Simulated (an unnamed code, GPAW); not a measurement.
**Geometry or basis: what sets the conductance of tolane-4,4'-dithiol between two Ir chains**

Aim: the conductance of tolane-4,4'-dithiol between two Ir chains after relaxation, and whether geometry, basis or functional moves it most.

Method: unnamed-code plane waves; relaxation of the junction with the lead ends held; PAW set soft_1, in the first sound run; inputs show where later runs differ, in GPAW 26.7.0 and the unnamed code.

This is a report of a sequence of runs, with most program output left out.

## Step 1: Starting point

The cell holds 40 atoms: 16 Ir, 2 S, 8 H and 14 C. Cell: a = 12.483 Å, b = 13.760 Å, c = 49.773 Å, α = 90.0°, β = 90.0°, γ = 90.0°. Regions: left lead, 8 atoms (8 Ir); channel, 24 atoms (2 S, 8 H and 14 C); right lead, 8 atoms (8 Ir). Vacuum lies along a and b. The structure is stacked along c, and the current runs across the ab planes.

## Step 2: Relaxation

Transmission follows bond lengths closely, so the atoms between the held lead ends are relaxed first, from a slightly shaken start that lets symmetry break.

Contents of input.yaml:

```yaml
crystal:
  lattice:
    - [12.4827190267, 0.0, 0.0]
    - [0.0, 13.7597511209, 0.0]
    - [0.0, 0.0, 49.7734349629]
  atoms:
    - { symbol: Ir, position: [0.5, 0.5, 0.0231046943] }
    - { symbol: Ir, position: [0.5, 0.5, 0.069314083] }
    - { symbol: Ir, position: [0.5, 0.5, 0.1155234716] }
    - { symbol: Ir, position: [0.5, 0.5, 0.1617328602] }
    - { symbol: Ir, position: [0.5, 0.5, 0.2079422489] }
    - { symbol: Ir, position: [0.5, 0.5, 0.2541516375] }
    - { symbol: Ir, position: [0.4972551838, 0.4976685554, 0.2999046034] }
    - { symbol: Ir, position: [0.5018473334, 0.4977370184, 0.3459519907] }
[... 28 atom lines left out ...]
    - { symbol: Ir, position: [0.5, 0.5, 0.8382671398] }
    - { symbol: Ir, position: [0.5, 0.5, 0.8844765284] }
    - { symbol: Ir, position: [0.5, 0.5, 0.930685917] }
    - { symbol: Ir, position: [0.5, 0.5, 0.9768953057] }
kpoints:
  mp_grid: { grid: [1, 1, 2] }
hamiltonian:
  xc: pbe
  pseudopotentials: { kind: paw, paw: { folder: soft_1 } }
scf:
  occupations: { method: fermi_dirac, width: 0.1 }
relax:
  f_tol: 0.03
  max_steps: 80
  constraints: [{ sites: [0, 1, 2, 3, 4, 5, 34, 35, 36, 37, 38, 39] }]
```

Launch:

```
dft run input.yaml --threads 4 --pin off --max-ram 8192MiB --backend cpu --events-out ev --progress --plain --runs-dir out
```

Elapsed: 60 min, on 4 threads of Arm Neoverse V1, shared host; peak memory 7.2 GiB; 3.9 h of CPU time.

Relaxation path (22 of 47):

```tsv
step	energy less that of the first step (eV)	largest force component (eV/Å)
1	0.0000	10.1621
3	-2.1986	0.9332
5	-2.7808	0.4691
8	-3.4426	0.1661
10	-3.5730	0.0465
12	-3.5970	0.1170
14	-3.6145	0.0816
16	-3.6226	0.0937
19	-3.6312	0.0869
21	-3.6337	0.0717
23	-3.6362	0.0236
25	-3.6381	0.0490
27	-3.6415	0.0862
29	-3.6520	0.1142
32	-3.6871	0.1658
34	-3.7130	0.0798
36	-3.7278	0.1768
38	-3.7407	0.0544
40	-3.7477	0.1101
43	-3.7534	0.0319
45	-3.7544	0.0367
47	-3.7545	0.0044
```

The atoms that moved most (Å):

```tsv
atom	dx	dy	dz	length
H13	2.075	-1.978	-0.366	2.890
H19	1.659	-1.746	-0.300	2.427
H29	-2.405	-0.306	-0.052	2.425
H16	-1.598	1.697	0.119	2.334
S32	-1.937	-0.810	0.138	2.104
C27	-1.830	-0.281	0.046	1.852
H23	-1.823	-0.015	-0.084	1.825
H10	-1.088	1.440	0.060	1.806
```

Final coordinates:

```cif
data_structure
_symmetry_space_group_name_H-M 'P 1'
_symmetry_Int_Tables_number 1
_cell_length_a 12.4827
_cell_length_b 13.7598
_cell_length_c 49.7734
_cell_angle_alpha 90.000
_cell_angle_beta 90.000
_cell_angle_gamma 90.000
_cell_volume 8549.04
loop_
_atom_site_label
_atom_site_type_symbol
_atom_site_fract_x
_atom_site_fract_y
_atom_site_fract_z
_atom_site_occupancy
Ir1 Ir 0.50000 0.50000 0.02310 1
Ir2 Ir 0.50000 0.50000 0.06931 1
Ir3 Ir 0.50000 0.50000 0.11552 1
Ir4 Ir 0.50000 0.50000 0.16173 1
Ir5 Ir 0.50000 0.50000 0.20794 1
Ir6 Ir 0.50000 0.50000 0.25415 1
Ir7 Ir 0.47230 0.39203 0.28863 1
Ir8 Ir 0.48171 0.42850 0.33321 1
S9 S 0.45700 0.33159 0.36726 1
H10 H 0.50418 0.51729 0.40082 1
C11 C 0.46545 0.36355 0.40199 1
C12 C 0.48854 0.45472 0.41366 1
H13 H 0.42761 0.21331 0.41095 1
C14 C 0.44564 0.28443 0.41950 1
C15 C 0.49159 0.46583 0.44146 1
H16 H 0.50961 0.53703 0.44993 1
C17 C 0.44868 0.29556 0.44717 1
C18 C 0.47181 0.38677 0.45915 1
H19 H 0.43304 0.23316 0.46006 1
C20 C 0.47415 0.39491 0.48763 1
C21 C 0.47442 0.39485 0.51237 1
C22 C 0.47259 0.38660 0.54085 1
H23 H 0.43267 0.23324 0.53994 1
H24 H 0.51179 0.53657 0.55007 1
C25 C 0.44902 0.29549 0.55284 1
C26 C 0.49331 0.46547 0.55854 1
C27 C 0.44640 0.28427 0.58050 1
C28 C 0.49068 0.45427 0.58634 1
H29 H 0.42801 0.21323 0.58905 1
H30 H 0.50712 0.51667 0.59919 1
C31 C 0.46711 0.36320 0.59801 1
S32 S 0.45943 0.33110 0.63274 1
Ir33 Ir 0.48344 0.42817 0.66679 1
Ir34 Ir 0.47378 0.39175 0.71136 1
Ir35 Ir 0.50000 0.50000 0.74585 1
Ir36 Ir 0.50000 0.50000 0.79206 1
Ir37 Ir 0.50000 0.50000 0.83827 1
Ir38 Ir 0.50000 0.50000 0.88448 1
Ir39 Ir 0.50000 0.50000 0.93069 1
Ir40 Ir 0.50000 0.50000 0.97690 1
```

This step gave:

- free energy: -196372.8685 eV
- smearing term TS: 1.545 eV
- symmetry operations: 1

The relaxation lowered the energy of the cell by 3.75 eV.

## Step 3: Plane-wave reference (PBE)

Plane waves give the reference curve, free of the bias of atom-centred orbitals.

This step: unnamed-code plane waves; Landauer transmission by layers, zero bias; PAW set soft_1 (unnamed code).

Contents of input.yaml:

```yaml
crystal:
  lattice:
    - [12.4827190267, 0.0, 0.0]
    - [0.0, 13.7597511209, 0.0]
    - [0.0, 0.0, 49.7734349629]
  atoms:
    - { symbol: Ir, position: [0.5, 0.5, 0.0231046943] }
    - { symbol: Ir, position: [0.5, 0.5, 0.069314083] }
    - { symbol: Ir, position: [0.5, 0.5, 0.1155234716] }
    - { symbol: Ir, position: [0.5, 0.5, 0.1617328602] }
    - { symbol: Ir, position: [0.5, 0.5, 0.2079422489] }
    - { symbol: Ir, position: [0.5, 0.5, 0.2541516375] }
    - { symbol: Ir, position: [0.4723026136, 0.3920324655, 0.2886318825] }
    - { symbol: Ir, position: [0.481709442, 0.4284972088, 0.3332089174] }
[... 28 atom lines left out ...]
    - { symbol: Ir, position: [0.5, 0.5, 0.8382671398] }
    - { symbol: Ir, position: [0.5, 0.5, 0.8844765284] }
    - { symbol: Ir, position: [0.5, 0.5, 0.930685917] }
    - { symbol: Ir, position: [0.5, 0.5, 0.9768953057] }
kpoints:
  mp_grid: { grid: [1, 1, 2] }
hamiltonian:
  xc: pbe
  pseudopotentials: { kind: paw, paw: { folder: soft_1 } }
scf:
  occupations: { method: fermi_dirac, width: 0.1 }
output:
  transmission:
    leads: [[0, 1]]
    e_range: [-2, 2]
    de: 0.025
    kmesh: [1, 1]
    reduced_basis: true
  write_potential: true
  write_density: true
  volumetric_format: npy
```

It took 7.5 min on 4 threads; peak memory 7.2 GiB.

The run ended with an error after its SCF cycle had converged; no result of it is taken.

The program's message: “Error: transmission: the layers need 7.93 GiB and 6.69 GiB are left: raise the memory limit; a lower cutoff, a narrower range of energies or a smaller cross-section takes less, and so, most of all in …”

## Step 4: GPAW, dzp

The script solves lead and junction separately, takes H and S in the orbital basis, and joins semi-infinite leads through their self-energies; the dzp basis is the working standard.

This step: GPAW LCAO, PAW setups; Landauer transmission from Green's functions with principal layers (ASE), zero bias (GPAW 26.7.0).

Contents of run.py:

```python
import json
import numpy as np
from ase import Atoms
from ase.transport.calculators import TransportCalculator
from gpaw import GPAW, FermiDirac
from gpaw.lcao.tools import get_lcao_hamiltonian
from scipy.linalg import eigh

# The junction with lead layers at both ends, along the third cell vector
device = Atoms(
    ['Ir', 'Ir', 'Ir', 'Ir', 'Ir', 'Ir', 'Ir', 'Ir', 'S', 'H', 'C', 'C', 'H', 'C', 'C', 'H', 'C', 'C', 'H', 'C', 'C', 'C', 'H', 'H', 'C', 'C', 'C', 'C', 'H', 'H', 'C', 'S', 'Ir', 'Ir', 'Ir', 'Ir', 'Ir', 'Ir', 'Ir', 'Ir'],
    positions=[
        [6.24136, 6.87988, 1.15000],
        [6.24136, 6.87988, 3.45000],
        [6.24136, 6.87988, 5.75000],
        [6.24136, 6.87988, 8.05000],
        [6.24136, 6.87988, 10.35000],
        [6.24136, 6.87988, 12.65000],
        [5.89562, 5.39427, 14.36620],
        [6.01304, 5.89601, 16.58495],
        [5.70464, 4.56265, 18.27997],
        [6.29356, 7.11771, 19.95011],
        [5.81008, 5.00236, 20.00844],
        [6.09827, 6.25680, 20.58936],
        [5.33771, 2.93510, 20.45444],
        [5.56275, 3.91373, 20.88002],
        [6.13637, 6.40976, 21.97315],
        [6.36127, 7.38940, 22.39463],
        [5.60076, 4.06684, 22.25697],
        [5.88949, 5.32185, 22.85355],
        [5.40552, 3.20829, 22.89891],
        [5.91874, 5.43386, 24.27126],
        [5.92206, 5.43303, 25.50241],
        [5.89918, 5.31957, 26.92009],
        [5.40096, 3.20939, 26.87469],
        [6.38859, 7.38306, 27.37889],
        [5.60501, 4.06584, 27.51669],
        [6.15786, 6.40479, 27.80045],
        [5.57232, 3.91151, 28.89364],
        [6.12503, 6.25063, 29.18424],
        [5.34271, 2.93395, 29.31925],
        [6.33025, 7.10919, 29.82355],
        [5.83076, 4.99759, 29.76515],
        [5.73499, 4.55580, 31.49363],
        [6.03466, 5.89156, 33.18829],
        [5.91412, 5.39043, 35.40701],
        [6.24136, 6.87988, 37.12343],
        [6.24136, 6.87988, 39.42343],
        [6.24136, 6.87988, 41.72343],
        [6.24136, 6.87988, 44.02343],
        [6.24136, 6.87988, 46.32343],
        [6.24136, 6.87988, 48.62343]],
    cell=[[12.48272, 0.0, 0.0], [0.0, 13.75975, 0.0], [0.0, 0.0, 49.77343]],
    pbc=True)

# One principal layer of the lead: the first 5 atoms of the device
lead = Atoms(
    ['Ir', 'Ir', 'Ir', 'Ir', 'Ir'],
    positions=[
        [6.24136, 6.87988, 1.15000],
        [6.24136, 6.87988, 3.45000],
        [6.24136, 6.87988, 5.75000],
        [6.24136, 6.87988, 8.05000],
        [6.24136, 6.87988, 10.35000]],
    cell=[[12.48272, 0.0, 0.0], [0.0, 13.75975, 0.0], [0.0, 0.0, 11.5]],
    pbc=True)

settings = dict(mode='lcao', basis='dzp', xc='PBE', h=0.2,
                occupations=FermiDirac(0.1), maxiter=250,
                mixer=dict(beta=0.1, nmaxold=8, weight=100.0),
                convergence=dict(density=0.0001))
energies = np.arange(-2, 2 + 1e-9, 0.025)
eta = 0.0001
n1, n2 = 1, 1
# k and -k transmit alike, so half of the mesh across the current serves
mesh = [(i, j) for i in range(n1) for j in range(n2) if (i, j) <= (-i % n1, -j % n2)]
weights = np.array([1 if (i, j) == (-i % n1, -j % n2) else 2 for i, j in mesh]) / (n1 * n2)

# [... helper functions left out ...]
fermi_lead = ground_state(lead, (1, 1, 10), 'lead.txt')
fermi_device = ground_state(device, (1, 1, 2), 'device.txt')
# [... loop over the mesh left out, but for ...]
        # Shift the lead onto the potential of the device's first layer
        shift = ((H[:, 0, 0] - H0[:, 0, 0]) / S0[0, 0]).real.mean()
# [...]
kT = 8.617333e-5 * 300
bias = [0.1, 0.2, 0.5, 1.0, 1.5, 2.0]
# [... integrals and printing left out ...]
```

Launch:

```
OMP_NUM_THREADS=1 OPENBLAS_NUM_THREADS=1 python run.py
```

This step gave:

```
conductance                                    : 0.8142 G₀
largest coupling past the next principal layer : 1.48e-6 eV
largest misfit of the first principal layer    : 0.2155 eV
shift that aligns the lead                     : -0.009806 eV
basis functions of the junction                : 680
basis functions of a principal layer           : 135
transmission at the Fermi level (one spin)     : 0.8705
```

One spin. Table of transmission, zone mean by energy, zero at the Fermi level:

energy (eV), transmission, zone mean and a bar:
```
   -2.000      0.992 ##############################
   -1.900      0.937 ############################
   -1.800      0.715 ######################
   -1.700      0.392 ############
   -1.600      0.188 ######
   -1.500      0.095 ###
   -1.400      0.051 ##
   -1.300      0.050 ##
   -1.225      0.827 #########################
   -1.200      0.688 #####################
   -1.100      0.068 ##
   -1.000      0.052 ##
   -0.900      0.065 ##
   -0.800      0.079 ##
   -0.700      0.073 ##
   -0.600      0.061 ##
   -0.500      0.056 ##
   -0.400      0.064 ##
   -0.300      0.098 ###
   -0.200      0.204 ######
   -0.100      0.495 ###############
    0.000      0.870 ##########################
    0.075      0.963 #############################
    0.100      0.562 #################
    0.200      0.225 #######
    0.300      0.326 ##########
    0.400      0.748 #######################
    0.425      0.775 #######################
    0.500      0.344 ##########
    0.600      0.069 ##
    0.700      0.006 
    0.800      0.002 
    0.900      0.001 
    1.000      0.000 
    1.100      0.000 
    1.200      0.000 
    1.300      0.000 
    1.400      0.000 
    1.500      0.000 
    1.600      0.001 
    1.700      0.001 
    1.800      0.001 
    1.900      0.001 
    2.000      0.000
```

Not self-consistent under bias; the bias window is split evenly. Current through one cell, from the zero-bias transmission against bias:

```tsv
bias (V)	current through one cell, from the zero-bias transmission (μA)
0.100	6.14
0.200	11.3
0.500	18.8
1.000	30.0
1.500	32.9
2.000	34.2
```

The transmission of the three most open eigenchannels by energy, zero at the Fermi level:

```tsv
energy (eV)	channel 1	channel 2	channel 3
-2.000	0.992	7.9e-4	2.8e-8
-1.800	0.714	2.0e-4	1.8e-8
-1.600	0.187	3.0e-4	3.3e-8
-1.400	0.0507	7.8e-7	8.7e-9
-1.200	0.688	1.0e-6	4.5e-8
-1.000	0.0523	1.0e-6	4.4e-8
-0.800	0.0790	9.8e-7	4.0e-7
-0.600	0.0612	9.0e-7	5.2e-7
-0.400	0.0636	1.5e-6	2.1e-7
-0.200	0.204	1.9e-6	1.1e-7
0.000	0.870	6.1e-7	7.5e-8
0.200	0.225	6.2e-8	2.2e-8
0.400	0.748	3.5e-7	3.0e-9
0.600	0.0685	5.6e-7	7.0e-10
0.800	0.00175	1.3e-6	8.6e-11
1.000	4.9e-4	1.3e-6	0
1.200	3.1e-4	1.3e-6	1.4e-12
1.400	3.3e-4	1.5e-6	1.1e-11
1.600	5.4e-4	2.1e-6	8.3e-11
1.800	0.00113	2.8e-6	4.1e-10
2.000	6.3e-7	1.2e-9	0
```

Couplings past the next layer reach 1.5e-6 eV, small enough to drop; the matrix elements of the cell's first layer differ from the bulk lead's by up to 0.22 eV. That layer keeps its own values in the calculation, and only beyond it is the lead taken as perfect. The Fermi levels of lead and junction count from different zeros of potential, one for each periodic cell; with both set to zero, the small remaining shift is what aligns them. Without spin-orbit coupling, which is large for these atoms, channel counts and T are those of the scalar-relativistic bands. By hand: G = 0.8142 × 77.48 μS = 63.1 μS, a resistance of 15.9 kΩ; at 0.1 V a linear junction would pass 6.31 μA, and the integral over the bias window gives 6.14 μA.

## Step 5: GPAW, szp: basis = "szp(dzp)"

One radial function a shell plus polarisation makes the matrices smaller; the question is what that costs.

run.py, as its differences from that of step 4:

```diff
@@ -67,3 +67,3 @@
 
-settings = dict(mode='lcao', basis='dzp', xc='PBE', h=0.2,
+settings = dict(mode='lcao', basis='szp(dzp)', xc='PBE', h=0.2,
                 occupations=FermiDirac(0.1), maxiter=250,
```

Numbers from this step:

| Item | Value |
| --- | --- |
| conductance | 0.8628 G₀ |
| largest misfit of the first principal layer | 0.2322 eV |
| shift that aligns the lead | -0.01206 eV |
| basis functions of the junction | 416 |
| basis functions of a principal layer | 75 |
| transmission at the Fermi level (one spin) | 0.9277 |
| open channels of the lead at the Fermi level (one spin) | 6 |

One spin. Transmission, zone mean against energy, zero at the Fermi level:

```tsv
energy (eV)	transmission, zone mean
-2.000	0.920
-1.800	0.637
-1.600	0.491
-1.475	0.977
-1.400	0.307
-1.200	0.00410
-1.000	0.00562
-0.800	0.0205
-0.600	0.0256
-0.400	0.0408
-0.200	0.225
0.000	0.928
0.200	0.214
0.400	0.650
0.600	0.0197
0.800	0.00215
1.000	0.00104
1.200	0.00128
1.400	0.00473
1.575	0.931
1.600	0.157
1.800	0.00271
2.000	2.2e-6
```

Crossings of the lead's bands, unfolded to its shortest repeat. Open channels, zone mean against energy, zero at the Fermi level:

```tsv
energy (eV)	open channels, zone mean
-2.000	4
-1.900	4
-1.800	4
-1.700	4
-1.600	4
-1.500	4
-1.400	4
-1.300	6
-1.200	6
-1.100	6
-1.000	6
-0.900	6
-0.800	6
-0.700	6
-0.600	6
-0.500	6
-0.400	6
-0.300	6
-0.200	6
-0.100	6
0.000	6
0.100	4
0.200	4
0.300	4
0.400	4
0.500	4
0.600	4
0.700	4
0.800	3
0.900	3
1.000	3
1.100	3
1.200	3
1.300	3
1.400	3
1.500	3
1.600	3
1.700	3
1.800	3
1.900	3
2.000	1
```

Not self-consistent under bias; the bias window is split evenly. The current through one cell, from the zero-bias transmission by bias:

```tsv
bias (V)	current through one cell, from the zero-bias transmission (μA)
0.100	6.49
0.200	11.8
0.500	19.6
1.000	29.1
1.500	30.5
2.000	30.8
```

Transmission of the three most open eigenchannels against energy, zero at the Fermi level:

```tsv
energy (eV)	channel 1	channel 2	channel 3
-2.000	0.920	1.4e-4	7.0e-9
-1.900	0.809	9.0e-5	4.6e-9
-1.800	0.637	5.1e-5	3.4e-9
-1.700	0.499	5.3e-5	2.3e-9
-1.600	0.490	5.1e-4	8.4e-10
-1.500	0.833	3.3e-6	1.5e-10
-1.400	0.307	3.3e-7	4.5e-9
-1.300	0.0116	2.9e-7	8.9e-9
-1.200	0.00410	4.0e-7	1.0e-8
-1.100	0.00337	3.9e-7	1.7e-8
-1.000	0.00562	4.2e-7	4.0e-8
-0.900	0.0118	4.5e-7	1.5e-7
-0.800	0.0205	6.7e-7	4.1e-7
-0.700	0.0249	1.1e-6	3.6e-7
-0.600	0.0256	7.6e-7	3.7e-7
-0.500	0.0286	4.7e-7	4.0e-7
-0.400	0.0408	7.1e-7	2.2e-7
-0.300	0.0820	1.1e-6	1.3e-7
-0.200	0.225	1.4e-6	9.8e-8
-0.100	0.633	1.2e-6	7.9e-8
0.000	0.928	5.7e-7	6.5e-8
0.100	0.466	6.2e-8	5.5e-8
0.200	0.214	4.5e-8	1.5e-8
0.300	0.379	1.7e-7	3.6e-9
0.400	0.650	3.5e-7	1.4e-9
0.500	0.154	5.6e-7	6.1e-10
0.600	0.0197	8.0e-7	2.8e-10
0.700	0.00503	1.1e-6	1.1e-10
0.800	0.00215	1.8e-6	0
0.900	0.00130	1.6e-6	0
1.000	0.00103	1.6e-6	0
1.100	0.00103	1.7e-6	0
1.200	0.00128	1.8e-6	1.2e-12
1.300	0.00204	2.0e-6	5.7e-12
1.400	0.00473	2.3e-6	2.0e-11
1.500	0.0261	2.7e-6	6.1e-11
1.600	0.157	3.4e-6	1.7e-10
1.700	0.00905	4.3e-6	4.1e-10
1.800	0.00270	5.0e-6	8.8e-10
1.900	7.1e-4	5.1e-6	1.2e-9
2.000	2.2e-6	4.4e-11	0
```

The conductance, 0.863 G₀, lies 6.0 % above that of the dzp run.

## Step 6: GPAW, sz: basis = "sz(dzp)"

One function for each valence shell of the setup, as for a first survey of a large system.

run.py, as its differences from that of step 5:

```diff
@@ -67,3 +67,3 @@
 
-settings = dict(mode='lcao', basis='szp(dzp)', xc='PBE', h=0.2,
+settings = dict(mode='lcao', basis='sz(dzp)', xc='PBE', h=0.2,
                 occupations=FermiDirac(0.1), maxiter=250,
```

This step gave:

| Item | Value |
| --- | --- |
| conductance | 0.8156 G₀ |
| largest coupling past the next principal layer | 1.47e-6 eV |
| largest misfit of the first principal layer | 0.1161 eV |
| shift that aligns the lead | -0.01061 eV |
| basis functions of the junction | 264 |
| basis functions of a principal layer | 60 |
| transmission at the Fermi level (one spin) | 0.8981 |

One spin. Transmission, zone mean against energy, zero at the Fermi level:

```tsv
energy (eV)	transmission, zone mean
-2.000	0.880
-1.800	0.852
-1.700	0.994
-1.600	0.538
-1.400	0.0182
-1.200	0.00134
-1.000	0.00201
-0.800	0.00800
-0.600	0.0111
-0.400	0.0208
-0.200	0.155
0.000	0.898
0.200	0.178
0.375	0.513
0.400	0.461
0.600	0.0118
0.800	0.00178
1.000	0.00115
1.200	0.00224
1.400	0.0712
1.425	0.413
1.600	0.00419
1.800	7.8e-4
2.000	7.0e-7
```

The conductance equals that of the dzp run to 0.2 %.

## Step 7: RPBE in the dzp basis: xc = "RPBE"

Back in the dzp basis, the functional changes from PBE to RPBE, to set the spread between functionals beside that between bases.

run.py, as its differences from that of step 6:

```diff
@@ -67,3 +67,3 @@
 
-settings = dict(mode='lcao', basis='sz(dzp)', xc='PBE', h=0.2,
+settings = dict(mode='lcao', basis='dzp', xc='RPBE', h=0.2,
                 occupations=FermiDirac(0.1), maxiter=250,
```

This step gave:

```yaml
conductance: 0.8067 G₀
largest_misfit_of_the_first_principal_layer: 0.2101 eV
shift_that_aligns_the_lead: -0.007862 eV
basis_functions_of_the_junction: 680
basis_functions_of_a_principal_layer: 135
transmission_at_the_fermi_level_one_spin: 0.8662
```

One spin. Transmission, zone mean against energy, zero at the Fermi level:

```tsv
energy (eV)	transmission, zone mean
-2.000	0.992
-1.800	0.706
-1.600	0.182
-1.400	0.0477
-1.225	0.759
-1.200	0.743
-1.000	0.0527
-0.800	0.0803
-0.600	0.0630
-0.400	0.0654
-0.200	0.204
0.000	0.866
0.050	0.906
0.200	0.218
0.400	0.727
0.425	0.763
0.600	0.0331
0.800	0.00179
1.000	4.9e-4
1.200	3.0e-4
1.400	3.2e-4
1.600	5.1e-4
1.800	0.00103
2.000	6.6e-7
```

The conductance, 0.807 G₀, lies 0.9 % below that of the dzp run.

(Continued in part 2 of 2.)

[Logs are printed without paths, hosts, clocks, repeated set-up lines and the standing remarks that a program may print on its own settings, such as how far it seeks lower states.]

[Hosts, paths, dates, database ids (printed as entryN), source tags and the programs' standing remarks are cut or masked in the printed files.]
